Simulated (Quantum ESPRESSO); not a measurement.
# Pt(110), 5 layers against a metal electrode, stepped through the charge of the slab, part 2 of 4

Wanted: a table for Pt(110), 5 layers against a metal electrode against the charge of the slab, and what can be fitted to it.

Quantum ESPRESSO 7.5; plane-wave DFT, PBE, GBRV ultrasoft pseudopotentials.

So far. Step 2 (Relaxing cell and ions of the reference):  The last row is no step: it is a fresh SCF in the final cell with a new plane-wave basis, -1 meV from the row before.

## (3) Relaxing the ions of the reference

What the set-up leaves free in this member is relaxed.

System of this step: Pt(110), 5 layers. The cell holds 5 atoms: 5 Pt. Its edges and angles: a = 3.966 Å, b = 2.804 Å, c = 20.783 Å, α = 90.0°, β = 90.0°, γ = 90.0°. It derives from Pt. Vacuum lies along c.

ref.relax.in reads:

```
&control
  prefix = 'ref.relax'
  outdir = './out'
  pseudo_dir = './pseudo'
  nstep = 40
  forc_conv_thr = 0.001
  calculation = 'relax'
/
&system
  ibrav = 0
  nat = 5
  ntyp = 1
  ecutwfc = 40
  ecutrho = 200
  occupations = 'smearing'
  smearing = 'mv'
  degauss = 0.02
/
&electrons
  conv_thr = 1e-08
  mixing_beta = 0.4
  electron_maxstep = 120
  mixing_mode = 'local-TF'
/
&ions
/
ATOMIC_SPECIES
  Pt  195.0840  pt_pbe_v1.4.uspp.F.UPF
CELL_PARAMETERS angstrom
  3.96571750600000 0.00000000000000 0.00000000000000
  0.00000000000000 2.80418574076280 0.00000000000000
  0.00000000000000 0.00000000000000 20.78331091775009
ATOMIC_POSITIONS crystal
  Pt  0.000000000000 0.000000000000 0.365075119558
  Pt  0.500000000000 0.500000000000 0.432537559779
  Pt  0.000000000000 0.000000000000 0.500000000000 0 0 0
  Pt  0.500000000000 0.500000000000 0.567462440221
  Pt  0.000000000000 0.000000000000 0.634924880442
K_POINTS automatic
  8 12 1 0 0 0
```

Run with:

```
> OMP_NUM_THREADS=1 mpirun -n 4 pw.x -nk 4 -in ref.relax.in > ref.relax.out
```

The program printed:

```text
[banner, memory and clock lines left out]
Program PWSCF v.7.5 starts

          URL

     Message from routine setup:
     using ibrav=0 with symmetry is DISCOURAGED, use correct ibrav instead

     G-vector sticks info

     bravais-lattice index     =            0
     lattice parameter (alat)  =       7.4941  a.u.
     unit-cell volume          =    1559.6957 (a.u.)^3
     number of atoms/cell      =            5
     number of atomic types    =            1
     number of electrons       =        80.00
     number of Kohn-Sham states=           48
     kinetic-energy cutoff     =      40.0000  Ry
     charge density cutoff     =     200.0000  Ry
     scf convergence threshold =      1.0E-08
     mixing beta               =       0.4000
     number of iterations used =            8  local-TF  mixing
     energy convergence thresh.=      1.0E-04
     force convergence thresh. =      1.0E-03
     Exchange-correlation=  SLA  PW   PBX  PBC
                           (   1   4   3   4   0   0   0)
     nstep                     =           40

     celldm(1)=   7.494120  celldm(2)=   0.000000  celldm(3)=   0.000000
     celldm(4)=   0.000000  celldm(5)=   0.000000  celldm(6)=   0.000000

     crystal axes: (cart. coord. in units of alat)
               a(1) = (   1.000000   0.000000   0.000000 )
               a(2) = (   0.000000   0.707107   0.000000 )
               a(3) = (   0.000000   0.000000   5.240744 )

     reciprocal axes: (cart. coord. in units 2 pi/alat)
               b(1) = (  1.000000  0.000000  0.000000 )
               b(2) = (  0.000000  1.414214  0.000000 )
               b(3) = (  0.000000  0.000000  0.190813 )

     PseudoPot. # 1 for Pt read from file:
     ./pseudo/pt_pbe_v1.4.uspp.F.UPF
     Pseudo is Ultrasoft + core correction, Zval = 16.0
     Generated by new atomic code, or converted to UPF format
     Using radial grid of  985 points,  6 beta functions with:
                l(1) =   0
                l(2) =   0
                l(3) =   1
                l(4) =   1
                l(5) =   2
                l(6) =   2
     Q(r) pseudized with  8 coefficients,  rinner =    1.300   1.300   1.300
                                                       1.300   1.300

     atomic species   valence    mass     pseudopotential
     Pt               16.00   195.08400     Pt( 1.00)

      8 Sym. Ops., with inversion, found

   Cartesian axes

     site n.     atom                  positions (alat units)
         1        Pt     tau(   1) = (   0.0000000   0.0000000   1.9132653  )
         2        Pt     tau(   2) = (   0.5000000   0.3535534   2.2668187  )
         3        Pt     tau(   3) = (   0.0000000   0.0000000   2.6203721  )
         4        Pt     tau(   4) = (   0.5000000   0.3535534   2.9739255  )
         5        Pt     tau(   5) = (   0.0000000   0.0000000   3.3274789  )

     number of k points=    35  Marzari-Vanderbilt smearing, width (Ry)=  0.0200
                       cart. coord. in units 2pi/alat
        k(    1) = (   0.0000000   0.0000000   0.0000000), wk =   0.0208333
        k(    2) = (   0.0000000   0.1178511   0.0000000), wk =   0.0416667
        k(    3) = (   0.0000000   0.2357023   0.0000000), wk =   0.0416667
        k(    4) = (   0.0000000   0.3535534   0.0000000), wk =   0.0416667
        k(    5) = (   0.0000000   0.4714045   0.0000000), wk =   0.0416667
        k(    6) = (   0.0000000   0.5892557   0.0000000), wk =   0.0416667
        k(    7) = (   0.0000000  -0.7071068   0.0000000), wk =   0.0208333
        k(    8) = (   0.1250000   0.0000000   0.0000000), wk =   0.0416667
        k(    9) = (   0.1250000   0.1178511   0.0000000), wk =   0.0833333
        k(   10) = (   0.1250000   0.2357023   0.0000000), wk =   0.0833333
        k(   11) = (   0.1250000   0.3535534   0.0000000), wk =   0.0833333
        k(   12) = (   0.1250000   0.4714045   0.0000000), wk =   0.0833333
        k(   13) = (   0.1250000   0.5892557   0.0000000), wk =   0.0833333
        k(   14) = (   0.1250000  -0.7071068   0.0000000), wk =   0.0416667
        k(   15) = (   0.2500000   0.0000000   0.0000000), wk =   0.0416667
        k(   16) = (   0.2500000   0.1178511   0.0000000), wk =   0.0833333
        k(   17) = (   0.2500000   0.2357023   0.0000000), wk =   0.0833333
        k(   18) = (   0.2500000   0.3535534   0.0000000), wk =   0.0833333
        k(   19) = (   0.2500000   0.4714045   0.0000000), wk =   0.0833333
        k(   20) = (   0.2500000   0.5892557   0.0000000), wk =   0.0833333
        k(   21) = (   0.2500000  -0.7071068   0.0000000), wk =   0.0416667
        k(   22) = (   0.3750000   0.0000000   0.0000000), wk =   0.0416667
        k(   23) = (   0.3750000   0.1178511   0.0000000), wk =   0.0833333
        k(   24) = (   0.3750000   0.2357023   0.0000000), wk =   0.0833333
        k(   25) = (   0.3750000   0.3535534   0.0000000), wk =   0.0833333
        k(   26) = (   0.3750000   0.4714045   0.0000000), wk =   0.0833333
        k(   27) = (   0.3750000   0.5892557   0.0000000), wk =   0.0833333
        k(   28) = (   0.3750000  -0.7071068   0.0000000), wk =   0.0416667
        k(   29) = (  -0.5000000   0.0000000   0.0000000), wk =   0.0208333
        k(   30) = (  -0.5000000   0.1178511   0.0000000), wk =   0.0416667
        k(   31) = (  -0.5000000   0.2357023   0.0000000), wk =   0.0416667
        k(   32) = (  -0.5000000   0.3535534   0.0000000), wk =   0.0416667
        k(   33) = (  -0.5000000   0.4714045   0.0000000), wk =   0.0416667
        k(   34) = (  -0.5000000   0.5892557   0.0000000), wk =   0.0416667
        k(   35) = (  -0.5000000  -0.7071068   0.0000000), wk =   0.0208333

     Dense  grid:    74427 G-vectors     FFT dimensions: (  36,  24, 180)

     Smooth grid:    53381 G-vectors     FFT dimensions: (  32,  24, 160)

     Initial potential from superposition of free atoms

     starting charge      77.4999, renormalised to      80.0000

     negative rho (up, down):  9.658E-01 0.000E+00
     Starting wfcs are   60 randomized atomic wfcs

     per-process dynamical memory:    94.0 Mb

     Self-consistent Calculation

     iteration #  1     ecut=    40.00 Ry     beta= 0.40
     Davidson diagonalization with overlap
     ethr =  1.00E-02,  avg # of iterations =  6.4

     negative rho (up, down):  9.228E-01 0.000E+00

     total energy              =   -1053.39478939 Ry
     estimated scf accuracy    <      12.44433409 Ry

     iteration #  2     ecut=    40.00 Ry     beta= 0.40
     Davidson diagonalization with overlap
     ethr =  1.00E-02,  avg # of iterations =  1.0

     negative rho (up, down):  9.025E-01 0.000E+00

[...]
1.7508   2.3147   2.3343   2.5223   2.7611   3.2004   3.4677   3.4746
     3.6845   4.1227   4.3393   6.4187   8.1025   8.7988   9.4513   9.6583

          k = 0.1250 0.3536 0.0000 (  6680 PWs)   bands (ev):

   -49.0432 -48.8874 -48.8400 -48.8124 -48.7748 -48.7589 -48.7082 -48.5714
   -48.5386 -48.3703 -48.3668 -48.2864 -48.2858 -48.1692 -48.1482  -3.6163
    -2.4623  -1.4548  -1.3857  -1.1042  -1.0040  -0.8985  -0.6311  -0.5553
    -0.1231   0.4463   0.7160   0.7207   0.9073   1.0139   1.6503   1.8916
     2.0288   2.1850   2.6157   2.7388   2.9754   3.1150   3.3847   3.5772
     3.9706   4.1050   4.9044   7.1199   9.2374   9.4623  10.0729  10.2990

          k = 0.1250 0.4714 0.0000 (  6663 PWs)   bands (ev):

   -49.0442 -48.9202 -48.8488 -48.8192 -48.8121 -48.7843 -48.7180 -48.5794
   -48.5515 -48.4081 -48.4003 -48.2947 -48.2945 -48.1638 -48.1437  -2.8738
    -2.4005  -1.8206  -1.4810  -1.2111  -1.1574  -0.7206  -0.7088  -0.4543
    -0.3969   0.3510   0.7028   0.8903   1.2707   1.6831   2.0071   2.1161
     2.3856   2.7002   2.9431   3.0234   3.4075   3.4450   3.5266   3.7000
     3.9904   4.0835   5.6167   7.9392   9.1051  10.1434  10.5526  10.6074

          k = 0.1250 0.5893 0.0000 (  6652 PWs)   bands (ev):

   -49.0482 -48.9533 -48.8839 -48.8410 -48.7945 -48.7834 -48.7329 -48.5889
   -48.5665 -48.4301 -48.4175 -48.3015 -48.3015 -48.1600 -48.1405  -2.4997
    -2.3007  -2.0629  -1.6581  -1.4854  -1.4149  -0.7193  -0.6443  -0.6221
    -0.3002   0.2333   0.9666   1.0686   1.4890   1.8597   2.3608   2.4340
     2.9788   3.0119   3.1715   3.4317   3.6666   3.8114   3.8938   4.0673
     4.5141   4.6482   6.5266   7.4380   8.2590   9.2707  10.1146  11.4185

          k = 0.1250-0.7071 0.0000 (  6648 PWs)   bands (ev):

   -49.0505 -48.9658 -48.8989 -48.8494 -48.7819 -48.7803 -48.7440 -48.5932
   -48.5731 -48.4367 -48.4222 -48.3042 -48.3042 -48.1586 -48.1393  -2.5518
    -2.1470  -2.0579  -1.7178  -1.6234  -1.5315  -0.7832  -0.6969  -0.5569
    -0.4035   0.4342   0.8954   1.2420   1.4100   2.2224   2.2820   2.5772
     3.0341   3.0408   3.3701   3.6233   3.8003   3.8615   3.9076   4.1410
     5.7541   5.9575   6.4168   6.4451   7.3495   9.1331   9.6497  12.3765

          k = 0.2500 0.0000 0.0000 (  6683 PWs)   bands (ev):

   -49.0664 -48.8887 -48.8016 -48.7484 -48.7456 -48.6606 -48.6519 -48.5659
   -48.5503 -48.2800 -48.2799 -48.2788 -48.2729 -48.1727 -48.1536  -4.4557
    -3.2446  -2.2323  -1.9641  -1.8366  -1.3915  -0.3330  -0.0752   0.0263
     0.3594   0.5144   0.7209   0.9766   1.0141   1.2598   1.4857   1.8294
     1.8726   2.2359   2.3469   2.5021   2.5188   3.1423   3.5264   3.5698
     3.9411   3.9980   4.1856   4.6394   5.9621   7.0227   8.5184   9.1493

          k = 0.2500 0.1179 0.0000 (  6683 PWs)   bands (ev):

   -49.0636 -48.8867 -48.8018 -48.7645 -48.7418 -48.6755 -48.6674 -48.5656
   -48.5483 -48.2938 -48.2936 -48.2775 -48.2727 -48.1720 -48.1527  -4.2909
    -3.0727  -2.0402  -1.8087  -1.6519  -1.3319  -0.4293  -0.1760  -0.1308
     0.2740   0.5557   0.8090   0.8755   1.0408   1.2998   1.3593   1.6386
     1.7340   2.1329   2.1982   2.4469   2.6639   3.2385   3.4961   3.5950
     3.7589   3.9400   4.2148   5.3249   6.2673   7.2895   8.6868   9.3028

          k = 0.2500 0.2357 0.0000 (  6677 PWs)   bands (ev):

   -49.0562 -48.8850 -48.8039 -48.7958 -48.7486 -48.7141 -48.7003 -48.5659
   -48.5438 -48.3277 -48.3274 -48.2778 -48.2746 -48.1702 -48.1505  -3.8418
    -2.6224  -1.5280  -1.4567  -1.2214  -1.1652  -0.7048  -0.4369  -0.3469
     0.1589   0.4957   0.6188   0.8109   0.9629   1.2942   1.3012   1.5855
     1.6240   1.8485   2.1233   2.3558   2.8245   3.2553   3.3855   3.5874
     3.6938   3.9227   4.8667   6.3581   6.8261   7.9980   9.1523   9.7406

          k = 0.2500 0.3536 0.0000 (  6670 PWs)   bands (ev):

   -49.0472 -48.9000 -48.8268 -48.8130 -48.7819 -48.7594 -48.7146 -48.5674
   -48.5398 -48.3704 -48.3690 -48.2808 -48.2791 -48.1676 -48.1475  -3.2528
    -2.1580  -1.2760  -1.2151  -1.1926  -0.8954  -0.7525  -0.5441  -0.1975
    -0.1147   0.3748   0.5548   0.6334   0.7857   1.2382   1.5722   1.6788
     1.9148   2.0409   2.1175   2.6351   2.7062   3.2381   3.3503   3.6516
     3.9215   3.9698   5.6299   7.3815   7.4332   8.9425   9.8532  10.3447

          k = 0.2500 0.4714 0.0000 (  6653 PWs)   bands (ev):

   -49.0406 -48.9356 -48.8680 -48.8373 -48.7955 -48.7882 -48.7194 -48.5689
   -48.5392 -48.4084 -48.4036 -48.2859 -48.2850 -48.1649 -48.1446  -2.7439
    -2.0664  -1.6393  -1.4257  -1.2498  -0.8695  -0.5207  -0.4541  -0.3107
     0.0230   0.2930   0.4364   0.8897   1.0113   1.7224   1.7729   1.8893
     1.9627   2.5765   2.6681   3.0237   3.2351   3.2689   3.3829   3.6945
     3.9401   4.3386   6.4372   8.1396   8.2883   9.7825  10.0041  10.7438

          k = 0.2500 0.5893 0.0000 (  6652 PWs)   bands (ev):

   -49.0388 -48.9669 -48.9081 -48.8619 -48.8013 -48.7907 -48.7252 -48.5692
   -48.5420 -48.4325 -48.4225 -48.2909 -48.2903 -48.1628 -48.1426  -2.4446
    -2.1779  -1.8982  -1.7252  -1.3392  -1.0616  -0.5726  -0.5249  -0.2674
     0.0691   0.4379   0.5969   1.0788   1.2548   1.8187   2.1098   2.2275
     2.5319   2.6944   3.0338   3.1954   3.3736   3.8297   3.9620   3.9982
     4.2789   5.2684   7.3656   7.6589   8.8301   9.5687   9.7400  10.6490

          k = 0.2500-0.7071 0.0000 (  6638 PWs)   bands (ev):

   -49.0391 -48.9787 -48.9235 -48.8705 -48.8060 -48.7877 -48.7280 -48.5691
   -48.5438 -48.4405 -48.4278 -48.2930 -48.2924 -48.1620 -48.1418  -2.3370
    -2.2354  -1.9893  -1.8644  -1.3553  -1.1958  -0.6573  -0.4304  -0.3012
    -0.0750   0.6491   0.7925   1.0250   1.3169   1.9784   2.0806   2.4521
     2.7558   2.8255   2.9620   3.2146   3.3986   4.0294   4.0821   4.1505
     5.6288   5.9056   7.0236   7.0795   8.7189   9.2706  10.0216  11.1764

          k = 0.3750 0.0000 0.0000 (  6665 PWs)   bands (ev):

   -49.0798 -48.8539 -48.7837 -48.7729 -48.7375 -48.6562 -48.6558 -48.5744
   -48.5694 -48.2845 -48.2843 -48.2787 -48.2745 -48.1665 -48.1495  -3.6812
    -3.0739  -2.3947  -2.0424  -1.8672  -1.1620  -0.2961  -0.1604   0.3517
     0.4016   0.4369   0.5994   0.9332   0.9424   1.0097   1.6102   1.7188
     1.7702   2.1126   2.2978   2.9451   3.2283   3.2606   3.5597   3.5616
     3.7683   3.9840   4.0588   4.1518   5.0018   6.3877   7.2489   9.5383

          k = 0.3750 0.1179 0.0000 (  6675 PWs)   bands (ev):

   -49.0761 -48.8556 -48.7874 -48.7753 -48.7441 -48.6741 -48.6741 -48.5699
   -48.5644 -48.2973 -48.2971 -48.2776 -48.2734 -48.1662 -48.1491  -3.5264
    -2.9017  -2.2071  -1.8665  -1.6700  -1.1177  -0.3435  -0.2274   0.2188
     0.3938   0.4151   0.5053   0.8913   0.9944   0.9966   1.3550   1.7389
     1.8557   1.9760   2.2502   2.6587   2.9453   3.2615   3.4466   3.6345
     3.6764   3.8567   4.0518   4.9404   5.5494   6.7077   7.4889   9.6613

          k = 0.3750 0.2357 0.0000 (  6667 PWs)   bands (ev):

   -49.0660 -48.8676 -48.8036 -48.7836 -48.7569 -48.7190 -48.7102 -48.5632
   -48.5530 -48.3301 -48.3298 -48.2762 -48.2724 -48.1659 -48.1480  -3.1359
    -2.4380  -1.7209  -1.4632  -1.1598  -0.9483  -0.4700  -0.4414  -0.1089
     0.2366   0.3705   0.3752   0.7818   1.0833   1.1634   1.2576   1.4619
     1.7248   1.8465   2.1203   2.2459   2.6269   3.1245   3.3724   3.3964
     3.8544   4.1384   4.7040   5.8395   6.2355   7.5883   8.1341  10.0317

          k = 0.3750 0.3536 0.0000 (  6635 PWs)   bands (ev):

   -49.0518 -48.9012 -48.8378 -48.8040 -48.7737 -48.7702 -48.7260 -48.5588
   -48.5392 -48.3717 -48.3708 -48.2762 -48.2732 -48.1658 -48.1467  -2.7425
    -1.8795  -1.4734  -1.1099  -0.9421  -0.7062  -0.4593  -0.4140  -0.1745
     0.1505   0.2318   0.3848   0.6393   0.8095   1.3373   1.4182   1.4997
     1.6671   1.7894   2.2401   2.3229   2.4687   3.1743   3.2702   3.4581
     3.8085   4.6771   5.4437   6.5855   6.8192   8.7568   9.0528  10.6600

          k = 0.3750 0.4714 0.0000 (  6637 PWs)   bands (ev):

   -49.0376 -48.9454 -48.8881 -48.8462 -48.8006 -48.7818 -48.7238 -48.5561
   -48.5264 -48.4091 -48.4070 -48.2779 -48.2760 -48.1659 -48.1456  -2.5746
    -1.7248  -1.65
[key lines of the parts left out:]
total energy              =   -1053.28393476 Ry
the Fermi energy is     3.8585 ev
convergence has been achieved in  11 iterations
```

Elapsed: 5 min, on 4 MPI ranks of Intel Xeon Platinum 8559C (Emerald Rapids), shared host; peak memory 0.76 GiB; 20 min of CPU time.

Relaxation path:

```tsv
step	energy less that of the first step (eV)	largest force (eV/Å)
1	0.0000	0.9983
2	-0.0707	0.8316
3	-0.1313	0.6954
4	-0.1924	0.4813
5	-0.2314	0.1227
6	-0.2326	0.0736
7	-0.2330	0.0704
8	-0.2334	0.0587
9	-0.2338	0.0393
10	-0.2341	0.0083
```

The atoms that moved most (Å):

```tsv
atom	dx	dy	dz	length
Pt1	0.000	0.000	0.146	0.146
Pt5	0.000	0.000	-0.146	0.146
Pt2	0.000	0.000	-0.095	0.095
Pt4	0.000	0.000	0.095	0.095
```

The relaxation lowers the energy by 47 meV an atom. On the free atoms the largest force ends at 0.008 eV/Å.

Numbers from this step:

- free energy: -14330.6592 eV
- Fermi energy: 3.871 eV

(Part 2 of 4 ends here.)

[Logs are printed without paths, hosts, clocks, repeated set-up lines and the standing remarks that a program may print on its own settings, such as how far it seeks lower states.]

[Hosts, paths, dates, database ids (printed as entryN), source tags and the programs' standing remarks are cut or masked in the printed files.]

[Maps of the electrostatic potential energy from the unnamed code leave out the sawtooth potential of an applied field or a dipole correction, so their vacuum need not be flat; planar profiles and work functions include it.]
